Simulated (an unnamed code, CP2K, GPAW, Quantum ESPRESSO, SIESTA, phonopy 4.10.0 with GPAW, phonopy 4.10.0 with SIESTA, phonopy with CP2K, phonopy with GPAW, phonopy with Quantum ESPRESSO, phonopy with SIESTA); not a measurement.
# Rb3SeI (Pm-3m): zone-centre modes from displaced atoms, part 2 of 3

Aim: the zone-centre modes of Rb3SeI (Pm-3m) from the forces on displaced atoms, in more than one program.

Quantum ESPRESSO 7.5; DFT LDA, plane waves, GBRV ultrasoft pseudopotentials (first level; the others are named where they enter).

So far, highest optical zone-centre mode (no LO-TO term) (cm⁻¹): step 5 (force constants by phonopy, Quantum ESPRESSO LDA (own cell)) 158.

The structure was built from a prototype and need not be the compound's stable phase.

### 7. Forces on displaced atoms, SIESTA LDA DZP (own cell)

Level of this step: DFT LDA, numerical atomic orbitals (DZP), PseudoDojo norm-conserving pseudopotentials converted to PSML (SIESTA).

Contents of forces.py:

```python
import os
import numpy as np
from ase.io import read, write
from ase.units import Rydberg
from ase.calculators.siesta import Siesta
from ase.calculators.siesta.parameters import Species
from glob import glob

def calculator(label):
    return Siesta(label='siesta', directory=label, command='mpirun -n 4 siesta < PREFIX.fdf > PREFIX.out', xc='PW92', basis_set='DZP',
                  energy_shift=0.005 * Rydberg, mesh_cutoff=800 * Rydberg, spin='non-polarized', pseudo_path=os.path.abspath('pseudo'), symlink_pseudos=True,
                  species=[Species(symbol=e, basis_set='DZP', pseudopotential=e + '.psml') for e in ['I', 'Se', 'Rb']],
                  fdf_arguments={'kgrid.MonkhorstPack': ['4 0 0 0.0', '0 4 0 0.0', '0 0 4 0.0'], 'SCF.DM.Tolerance': 1e-6, 'MaxSCFIterations': 200, 'SCF.MustConverge': True,
                                 'ElectronicTemperature': '0.01 eV', 'SCF.Mixer.Weight': 0.2, 'SCF.Mixer.History': 8, 'Diag.ParallelOverK': True,
                                 'Grid.CellSampling': ['0.5 0.5 0.0', '0.5 0.0 0.5', '0.0 0.5 0.5']})

forces = []
for name in sorted(glob('POSCAR-*')):
    atoms = read(name, format='vasp')
    atoms.calc = calculator(name.replace('POSCAR', 'disp'))
    forces.append(atoms.get_forces())
    print(name, 'energy', round(atoms.get_potential_energy(), 6), 'eV  largest force', round(float(abs(forces[-1]).max()), 5), 'eV/A', flush=True)
np.save('forces.npy', np.array(forces))
```

Contents of POSCAR:

```
I  Se Rb
 1.0000000000000000
     6.3904483999999968    0.0000000000000000    0.0000000000000000
     0.0000000000000000    6.3904483999999968    0.0000000000000000
     0.0000000000000000    0.0000000000000000    6.3904483999999968
 I   Se  Rb 
   1   1   3
Direct
  0.0000000000000000  0.0000000000000000  0.0000000000000000
  0.5000000000000000  0.5000000000000000  0.5000000000000000
  0.5000000000000000  0.5000000000000000  0.0000000000000000
  0.5000000000000000  0.0000000000000000  0.5000000000000000
  0.0000000000000000  0.5000000000000000  0.5000000000000000
```

Contents of displace.py:

```python
import phonopy
from phonopy.interface.calculator import read_crystal_structure, write_supercells_with_displacements

cell, info = read_crystal_structure('POSCAR', interface_mode='vasp')
ph = phonopy.Phonopy(cell, supercell_matrix=[1, 1, 1], primitive_matrix='P')
ph.generate_displacements(distance=0.02)
write_supercells_with_displacements('vasp', ph.supercell, ph.supercells_with_displacements)
ph.save('phonopy_disp.yaml')
print(len(ph.supercells_with_displacements), 'displaced supercells of', len(ph.supercell), 'atoms')
```

Run with:

```
$ python displace.py
$ python forces.py
```

Log:

```text
POSCAR-001 energy -5867.271256 eV  largest force 0.00558 eV/A
POSCAR-002 energy -5867.270309 eV  largest force 0.0935 eV/A
POSCAR-003 energy -5867.270761 eV  largest force 0.07331 eV/A
```

Worked out from the results:

```
net force left over, by displaced cell : 1.00e-5, 1.00e-5, 1.00e-5 eV/Å
```

The largest force components lie between 0.0056 and 0.093 eV/Å.

### 8. From forces to phonons, SIESTA LDA DZP (own cell)

Contents of phonons.py:

```python
import numpy as np
import phonopy

ph = phonopy.load('phonopy_disp.yaml', produce_fc=False, is_nac=False)
f = np.load('forces.npy')
ph.forces = f - f.mean(axis=1, keepdims=True)
ph.produce_force_constants()
ph.symmetrize_force_constants()
ph.run_qpoints([[0, 0, 0]])
print('THz', np.round(ph.qpoints.frequencies[0], 3))
ph.set_irreps([0, 0, 0], degeneracy_tolerance=0.05)
ph.show_irreps()
```

Run with:

```
$ python phonons.py
```

Log:

```text
THz [-1.625 -1.625 -1.625 -0.951 -0.951 -0.951 -0.    -0.     0.     1.63
  1.63   1.63   5.254  5.254  5.254]

-------------------------------
  Irreducible representations
-------------------------------
q-point: [0. 0. 0.]
Point group: m-3m
Point group at q-point: m-3m

Original rotation matrices:

     1         2         3         4         5         6
 --------  --------  --------  --------  --------  --------
  1  0  0  -1  0  0   0 -1  0   0  1  0  -1  0  0   1  0  0
  0  1  0   0 -1  0   1  0  0  -1  0  0   0 -1  0   0  1  0
  0  0  1   0  0 -1   0  0  1   0  0 -1   0  0  1   0  0 -1

     7         8         9        10        11        12
 --------  --------  --------  --------  --------  --------
  0  1  0   0 -1  0   1  0  0  -1  0  0   0 -1  0   0  1  0
 -1  0  0   1  0  0   0 -1  0   0  1  0  -1  0  0   1  0  0
  0  0  1   0  0 -1   0  0 -1   0  0  1   0  0 -1   0  0  1

    13        14        15        16        17        18
 --------  --------  --------  --------  --------  --------
 -1  0  0   1  0  0   0  1  0   0 -1  0   0  0  1   0  0 -1
  0  1  0   0 -1  0   1  0  0  -1  0  0   1  0  0  -1  0  0
  0  0 -1   0  0  1   0  0 -1   0  0  1   0  1  0   0 -1  0

    19        20        21        22        23        24
 --------  --------  --------  --------  --------  --------
  0  0  1   0  0 -1   0  0  1   0  0 -1   0  0  1   0  0 -1
  0 -1  0   0  1  0  -1  0  0   1  0  0   0  1  0   0 -1  0
  1  0  0  -1  0  0   0 -1  0   0  1  0  -1  0  0   1  0  0

    25        26        27        28        29        30
 --------  --------  --------  --------  --------  --------
  0  0 -1   0  0  1   0  0 -1   0  0  1   0  0 -1   0  0  1
  1  0  0  -1  0  0   0 -1  0   0  1  0  -1  0  0   1  0  0
  0 -1  0   0  1  0  -1  0  0   1  0  0   0  1  0   0 -1  0

    31        32        33        34        35        36
 --------  --------  --------  --------  --------  --------
  0  0 -1   0  0  1   0  1  0   0 -1  0   1  0  0  -1  0  0
[...]
37        38        39        40        41        42
 --------  --------  --------  --------  --------  --------
[...]
43        44        45        46        47        48
 --------  --------  --------  --------  --------  --------
[...]
Transformation matrix:

 1.000  0.000  0.000
 0.000  1.000  0.000
 0.000  0.000  1.000

Rotation matrices after transformation matrix:

     E         i        C4        S4       C4^2       sgh
 --------  --------  --------  --------  --------  --------
[...]
C4        S4       C4^2       sgh       C2        sgd
 --------  --------  --------  --------  --------  --------
[...]
C4^2       sgh       C2        sgd       C3        S6
 --------  --------  --------  --------  --------  --------
[...]
C2        sgd       C3        S6        C4        S4
 --------  --------  --------  --------  --------  --------
[...]
C3        S6        C2        sgd       C3        S6
 --------  --------  --------  --------  --------  --------
[...]
C4        S4        C3        S6        C4        S4
 --------  --------  --------  --------  --------  --------
[...]
0  1  0   0 -1  0   0  0  1   0  0 -1   0  0  1   0  0 -1
  1  0  0  -1  0  0   1  0  0  -1  0  0   0 -1  0   0  1  0

    C3        S6        C2        sgd       C3        S6
 --------  --------  --------  --------  --------  --------
  0 -1  0   0  1  0  -1  0  0   1  0  0   0 -1  0   0  1  0
  0  0  1   0  0 -1   0  0  1   0  0 -1   0  0 -1   0  0  1
 -1  0  0   1  0  0   0  1  0   0 -1  0   1  0  0  -1  0  0

    C2        sgd       C3        S6        C4        S4
 --------  --------  --------  --------  --------  --------
 -1  0  0   1  0  0   0  1  0   0 -1  0   1  0  0  -1  0  0
  0  0 -1   0  0  1   0  0 -1   0  0  1   0  0 -1   0  0  1
  0 -1  0   0  1  0  -1  0  0   1  0  0   0  1  0   0 -1  0

Character table:

  1 (  -1.625): T2u
    ( 3,   0.0) ( 3, 180.0) ( 1, 180.0) ( 1,   0.0) ( 1, 180.0) ( 1,   0.0)
    ( 1, 180.0) ( 1,   0.0) ( 1, 180.0) ( 1,   0.0) ( 1,   0.0) ( 1, 180.0)
    ( 1, 180.0) ( 1,   0.0) ( 1,   0.0) ( 1, 180.0) ( 0,   0.0) ( 0,   0.0)
    ( 1,   0.0) ( 1, 180.0) ( 0,   0.0) ( 0,   0.0) ( 1, 180.0) ( 1,   0.0)
    ( 0,   0.0) ( 0,   0.0) ( 1,   0.0) ( 1, 180.0) ( 0,   0.0) ( 0,   0.0)
    ( 1, 180.0) ( 1,   0.0) ( 0,   0.0) ( 0,   0.0) ( 1, 180.0) ( 1,   0.0)
    ( 0,   0.0) ( 0,   0.0) ( 1,   0.0) ( 1, 180.0) ( 0,   0.0) ( 0,   0.0)
    ( 1,   0.0) ( 1, 180.0) ( 0,   0.0) ( 0,   0.0) ( 1, 180.0) ( 1,   0.0)

  4 (  -0.951): T1u
    ( 3,   0.0) ( 3, 180.0) ( 1,   0.0) ( 1, 180.0) ( 1, 180.0) ( 1,   0.0)
    ( 1,   0.0) ( 1, 180.0) ( 1, 180.0) ( 1,   0.0) ( 1, 180.0) ( 1,   0.0)
    ( 1, 180.0) ( 1,   0.0) ( 1, 180.0) ( 1,   0.0) ( 0,   0.0) ( 0,   0.0)
    ( 1, 180.0) ( 1,   0.0) ( 0,   0.0) ( 0,   0.0) ( 1,   0.0) ( 1, 180.0)
    ( 0,   0.0) ( 0,   0.0) ( 1, 180.0) ( 1,   0.0) ( 0,   0.0) ( 0,   0.0)
    ( 1,   0.0) ( 1, 180.0) ( 0,   0.0) ( 0,   0.0) ( 1,   0.0) ( 1, 180.0)
    ( 0,   0.0) ( 0,   0.0) ( 1, 180.0) ( 1,   0.0) ( 0,   0.0) ( 0,   0.0)
    ( 1, 180.0) ( 1,   0.0) ( 0,   0.0) ( 0,   0.0) ( 1,   0.0) ( 1, 180.0)

  7 (  -0.000): T1u
[...]
10 (   1.630): T1u
[...]
13 (   5.254): T1u
    ( 3,   0.0) ( 3, 180.0) ( 1,   0.0) ( 1, 180.0) ( 1, 180.0) ( 1,   0.0)
    ( 1,   0.0) ( 1, 180.0) ( 1, 180.0) ( 1,   0.0) ( 1, 180.0) ( 1,   0.0)
    ( 1, 180.0) ( 1,   0.0) ( 1, 180.0) ( 1,   0.0) ( 0,   0.0) ( 0,   0.0)
    ( 1, 180.0) ( 1,   0.0) ( 0,   0.0) ( 0,   0.0) ( 1,   0.0) ( 1, 180.0)
    ( 0,   0.0) ( 0,   0.0) ( 1, 180.0) ( 1,   0.0) ( 0,   0.0) ( 0,   0.0)
    ( 1,   0.0) ( 1, 180.0) ( 0,   0.0) ( 0,   0.0) ( 1,   0.0) ( 1, 180.0)
    ( 0,   0.0) ( 0,   0.0) ( 1, 180.0) ( 1,   0.0) ( 0,   0.0) ( 0,   0.0)
    ( 1, 180.0) ( 1,   0.0) ( 0,   0.0) ( 0,   0.0) ( 1,   0.0) ( 1, 180.0)
```

Worked out from the results:

* highest optical zone-centre mode (no LO-TO term): 175.2 cm⁻¹
* lowest optical zone-centre mode: -54.21 cm⁻¹

No LO-TO term; unit eigenvectors of the mass-weighted matrix. Modes at Γ, with each element's share of the kinetic energy (negative means imaginary):

```csv
mode,frequency (cm⁻¹),symmetry,I %,Se %,Rb %
1,-54.2,T2u,0,0,100
2,-54.2,T2u,0,0,100
3,-54.2,T2u,0,0,100
4,-31.7,T1u,59,0,41
5,-31.7,T1u,59,0,41
6,-31.7,T1u,59,0,41
7,0.0,T1u,27,17,55
8,0.0,T1u,27,17,55
9,0.0,T1u,27,17,55
10,54.4,T1u,13,34,53
11,54.4,T1u,13,34,53
12,54.4,T1u,13,34,53
13,175.2,T1u,0,49,51
14,175.2,T1u,0,49,51
15,175.2,T1u,0,49,51
```

Displacements in mode 2 (-54.2 cm⁻¹), the largest set to 1:
```
I1   0.00  0.00  0.00
Se2  0.00  0.00  0.00
Rb3 -0.05  0.44  0.00
Rb4  0.05  0.00 -1.00
Rb5  0.00 -0.44  1.00
```

Displacements in mode 15 (175.2 cm⁻¹), the largest set to 1:
```
I1   0.00  0.01  0.00
Se2  0.00 -1.00 -0.56
Rb3  0.00 -0.03  0.55
Rb4  0.00  0.98 -0.02
Rb5  0.00 -0.03 -0.02
```

The highest optical mode goes from 158 cm⁻¹ in the first level to 175 cm⁻¹, in a cell 4.8 % larger.

### 9. Side by side: Quantum ESPRESSO LDA GBRV ultrasoft 40 (own cell) and SIESTA LDA DZP (own cell)

Both runs label their modes, so like is set beside like.

Worked out from the results:

| Quantity | Value |
| --- | --- |
| root-mean-square difference | 16.32 cm⁻¹ |
| largest difference | 25.29 cm⁻¹ |

Optical modes, paired by symmetry label. Frequencies side by side, by row:

```csv
q (reciprocal lattice),mode,Quantum ESPRESSO LDA GBRV ultrasoft 40 (own cell) (cm⁻¹),SIESTA LDA DZP (own cell) (cm⁻¹)
0 0 0,1,-38.37,-31.72
0 0 0,2,-38.37,-31.72
0 0 0,3,-38.37,-31.72
0 0 0,4,-28.92,-54.21
0 0 0,5,-28.92,-54.21
0 0 0,6,-28.92,-54.21
0 0 0,10,44.99,54.36
0 0 0,11,44.99,54.36
0 0 0,12,44.99,54.36
0 0 0,13,158.1,175.2
0 0 0,14,158.1,175.2
0 0 0,15,158.1,175.2
```

The largest difference on the solved modes is 25.3 cm⁻¹, 16 % of the first level's highest frequency, on a mode that goes from 29i to 54i cm⁻¹.

### 10. Displaced cells, GPAW LDA dzp

Atomic orbitals (dzp) on a grid make a smaller and less complete basis than plane waves.

This step: DFT LDA, scalar-relativistic, numerical atomic orbitals (dzp), GPAW PAW setups (GPAW 26.7.0).

Contents of forces.py:

```python
import os
import numpy as np
from ase.io import read, write
from gpaw import GPAW, FermiDirac
from glob import glob
from ase.parallel import parprint, world

def calculator(label):
    return GPAW(mode='lcao', basis='dzp', h=0.14, xc='LDA', kpts={'size': (4, 4, 4), 'gamma': True},
                occupations=FermiDirac(0.01), convergence={'density': 1e-7}, maxiter=200, txt=label + '.txt')

forces = []
for name in sorted(glob('POSCAR-*')):
    atoms = read(name, format='vasp')
    atoms.calc = calculator(name.replace('POSCAR', 'disp'))
    forces.append(atoms.get_forces())
    parprint(name, 'energy', round(atoms.get_potential_energy(), 6), 'eV  largest force', round(float(abs(forces[-1]).max()), 5), 'eV/A', flush=True)
if world.rank == 0:
    np.save('forces.npy', np.array(forces))
```

Contents of POSCAR:

```
I  Se Rb
 1.0000000000000000
     6.2912955000000021    0.0000000000000000    0.0000000000000000
     0.0000000000000000    6.2912955000000021    0.0000000000000000
     0.0000000000000000    0.0000000000000000    6.2912955000000021
 I   Se  Rb 
   1   1   3
Direct
  0.0000000000000000  0.0000000000000000  0.0000000000000000
  0.5000000000000000  0.5000000000000000  0.5000000000000000
  0.5000000000000000  0.5000000000000000  0.0000000000000000
  0.5000000000000000  0.0000000000000000  0.5000000000000000
  0.0000000000000000  0.5000000000000000  0.5000000000000000
```

displace.py is that of step 7.

Run with:

```
$ python displace.py
$ mpirun -n 4 gpaw python forces.py
```

Log:

```text
POSCAR-001 energy -13.783693 eV  largest force 0.00778 eV/A
POSCAR-002 energy -13.782984 eV  largest force 0.10115 eV/A
POSCAR-003 energy -13.782992 eV  largest force 0.08913 eV/A
```

Numbers from this step:

```
net force left over, by displaced cell : 0.00716, 0.02034, 9.30e-4 eV/Å
```

The largest force components lie between 0.0078 and 0.10 eV/Å. The forces don't sum to zero: up to 0.020 eV/Å is left over, a ripple of the grid that the frequencies inherit.

### 11. From forces to phonons, GPAW LDA dzp

phonons.py is that of step 8.

Run with:

```
$ python phonons.py
```

Log:

```text
THz [-1.626 -1.626 -1.626 -1.111 -1.111 -1.111 -0.    -0.    -0.     1.199
  1.199  1.199  5.538  5.538  5.538]

-------------------------------
  Irreducible representations
-------------------------------
q-point: [0. 0. 0.]
Point group: m-3m
Point group at q-point: m-3m

Original rotation matrices:

     1         2         3         4         5         6
 --------  --------  --------  --------  --------  --------
  1  0  0  -1  0  0   0 -1  0   0  1  0  -1  0  0   1  0  0
  0  1  0   0 -1  0   1  0  0  -1  0  0   0 -1  0   0  1  0
  0  0  1   0  0 -1   0  0  1   0  0 -1   0  0  1   0  0 -1

     7         8         9        10        11        12
 --------  --------  --------  --------  --------  --------
[...]
13        14        15        16        17        18
 --------  --------  --------  --------  --------  --------
[...]
37        38        39        40        41        42
[...]
43        44        45        46        47        48
[...]
Transformation matrix:

 1.000  0.000  0.000
 0.000  1.000  0.000
[...]
C2        sgd       C3        S6        C4        S4
[...]
C3        S6        C2        sgd       C3        S6
[...]
C4        S4        C3        S6        C4        S4
[...]
C3        S6        C2        sgd       C3        S6
 --------  --------  --------  --------  --------  --------
[...]
C2        sgd       C3        S6        C4        S4
 --------  --------  --------  --------  --------  --------
[...]
0  0 -1   0  0  1   0  0 -1   0  0  1   0  0 -1   0  0  1
  0 -1  0   0  1  0  -1  0  0   1  0  0   0  1  0   0 -1  0

Character table:

  1 (  -1.626): T2u
    ( 3,   0.0) ( 3, 180.0) ( 1, 180.0) ( 1,   0.0) ( 1, 180.0) ( 1,   0.0)
    ( 1, 180.0) ( 1,   0.0) ( 1, 180.0) ( 1,   0.0) ( 1,   0.0) ( 1, 180.0)
    ( 1, 180.0) ( 1,   0.0) ( 1,   0.0) ( 1, 180.0) ( 0,   0.0) ( 0,   0.0)
[...]
4 (  -1.111): T1u
[...]
7 (  -0.000): T1u
[...]
10 (   1.199): T1u
[...]
13 (   5.538): T1u
[...]
( 0,   0.0) ( 0,   0.0) ( 1, 180.0) ( 1,   0.0) ( 0,   0.0) ( 0,   0.0)
    ( 1, 180.0) ( 1,   0.0) ( 0,   0.0) ( 0,   0.0) ( 1,   0.0) ( 1, 180.0)
```

Worked out from the results:

- highest optical zone-centre mode (no LO-TO term): 184.7 cm⁻¹
- lowest optical zone-centre mode: -54.23 cm⁻¹

No LO-TO term; unit eigenvectors of the mass-weighted matrix. Modes at Γ, with each element's share of the kinetic energy (negative means imaginary):

```csv
mode,frequency (cm⁻¹),symmetry,I %,Se %,Rb %
1,-54.2,T2u,0,0,100
2,-54.2,T2u,0,0,100
3,-54.2,T2u,0,0,100
4,-37.1,T1u,60,0,40
5,-37.1,T1u,60,0,40
6,-37.1,T1u,60,0,40
7,0.0,T1u,27,17,55
8,0.0,T1u,27,17,55
9,0.0,T1u,27,17,55
10,40.0,T1u,12,41,47
11,40.0,T1u,12,41,47
12,40.0,T1u,12,41,47
13,184.7,T1u,0,42,58
14,184.7,T1u,0,42,58
15,184.7,T1u,0,42,58
```

The highest optical mode goes from 158 cm⁻¹ in the first level to 185 cm⁻¹ in the same cell.

### 12. The two compared: Quantum ESPRESSO LDA GBRV ultrasoft 40 (own cell) and GPAW LDA dzp

Worked out from the results:

- root-mean-square difference: 18.54 cm⁻¹
- largest difference: 26.61 cm⁻¹

Optical modes, paired by symmetry label. Frequencies side by side, by row:

```csv
q (reciprocal lattice),mode,Quantum ESPRESSO LDA GBRV ultrasoft 40 (own cell) (cm⁻¹),GPAW LDA dzp (cm⁻¹)
0 0 0,1,-38.37,-37.06
0 0 0,2,-38.37,-37.06
0 0 0,3,-38.37,-37.06
0 0 0,4,-28.92,-54.23
0 0 0,5,-28.92,-54.23
0 0 0,6,-28.92,-54.23
0 0 0,10,44.99,40.01
0 0 0,11,44.99,40.01
0 0 0,12,44.99,40.01
0 0 0,13,158.1,184.7
0 0 0,14,158.1,184.7
0 0 0,15,158.1,184.7
```

The largest difference on the solved modes is 26.6 cm⁻¹, 17 % of the first level's highest frequency, on a mode that goes from 158 to 185 cm⁻¹.

### 13. Displaced cells, CP2K GFN1-xTB

Extended tight binding keeps a minimal basis and fitted matrix elements, to save cost against DFT; its parameters were fitted to molecules.

This step: GFN1-xTB tight binding, periodic (CP2K 2026.2).

Contents of forces.py:

```python
import os
import numpy as np
from ase.io import read, write
from ase.calculators.cp2k import CP2K
from glob import glob

INP = '''&FORCE_EVAL
 &DFT
  &QS
   METHOD xTB
   EPS_DEFAULT 1E-12
   &XTB
    GFN_TYPE 1
    DO_EWALD T
    CHECK_ATOMIC_CHARGES F
   &END
  &END
  &POISSON
   &EWALD
    EWALD_TYPE SPME
    ALPHA 1.0
    GMAX 75
   &END
  &END
  &KPOINTS
   SCHEME MONKHORST-PACK 4 4 4
   GAMMA_CENTERED T
  &END
  &SCF
   EPS_SCF 1E-6
   SCF_GUESS ATOMIC
   ADDED_MOS 10
   &DIAGONALIZATION
   &END
   &MIXING
    METHOD BROYDEN_MIXING
    ALPHA 0.2
    NBUFFER 10
   &END
   &SMEAR
    METHOD FERMI_DIRAC
    ELECTRONIC_TEMPERATURE 300
   &END
  &END
 &END
&END'''

def calculator(label):
    return CP2K(command='mpirun -n 4 cp2k.psmp -s', label=label, xc=None, basis_set=None, basis_set_file=None, potential_file=None,
                pseudo_potential=None, cutoff=None, max_scf=200, poisson_solver=None, stress_tensor=False, print_level='MEDIUM', inp=INP)

forces = []
for name in sorted(glob('POSCAR-*')):
    atoms = read(name, format='vasp')
    atoms.calc = calculator(name.replace('POSCAR', 'disp'))
    forces.append(atoms.get_forces())
    print(name, 'energy', round(atoms.get_potential_energy(), 6), 'eV  largest force', round(float(abs(forces[-1]).max()), 5), 'eV/A', flush=True)
    atoms.calc.close()
np.save('forces.npy', np.array(forces))
```

POSCAR is that of step 10.

Edit displace.py of step 10 so:

```diff
@@ -5,3 +5,3 @@
 ph = phonopy.Phonopy(cell, supercell_matrix=[1, 1, 1], primitive_matrix='P')
-ph.generate_displacements(distance=0.02)
+ph.generate_displacements(distance=0.03)
 write_supercells_with_displacements('vasp', ph.supercell, ph.supercells_with_displacements)
```

Run with:

```
$ python displace.py
$ python forces.py
```

Log:

```text
POSCAR-001 energy -229.851463 eV  largest force 0.00528 eV/A
POSCAR-002 energy -229.849273 eV  largest force 0.14564 eV/A
POSCAR-003 energy -229.850432 eV  largest force 0.06643 eV/A
```

Worked out from the results:

- net force left over, by displaced cell: 0, 0, 0 eV/Å

The largest force components lie between 0.0053 and 0.15 eV/Å.

[end of part 2 of 3]

[Host names and launcher messages were left out of these logs when they were recorded.]

[Logs are printed without paths, hosts, clocks, repeated set-up lines and the standing remarks that a program may print on its own settings, such as how far it seeks lower states.]

[Hosts, paths, dates, database ids (printed as entryN), source tags and the programs' standing remarks are cut or masked in the printed files.]
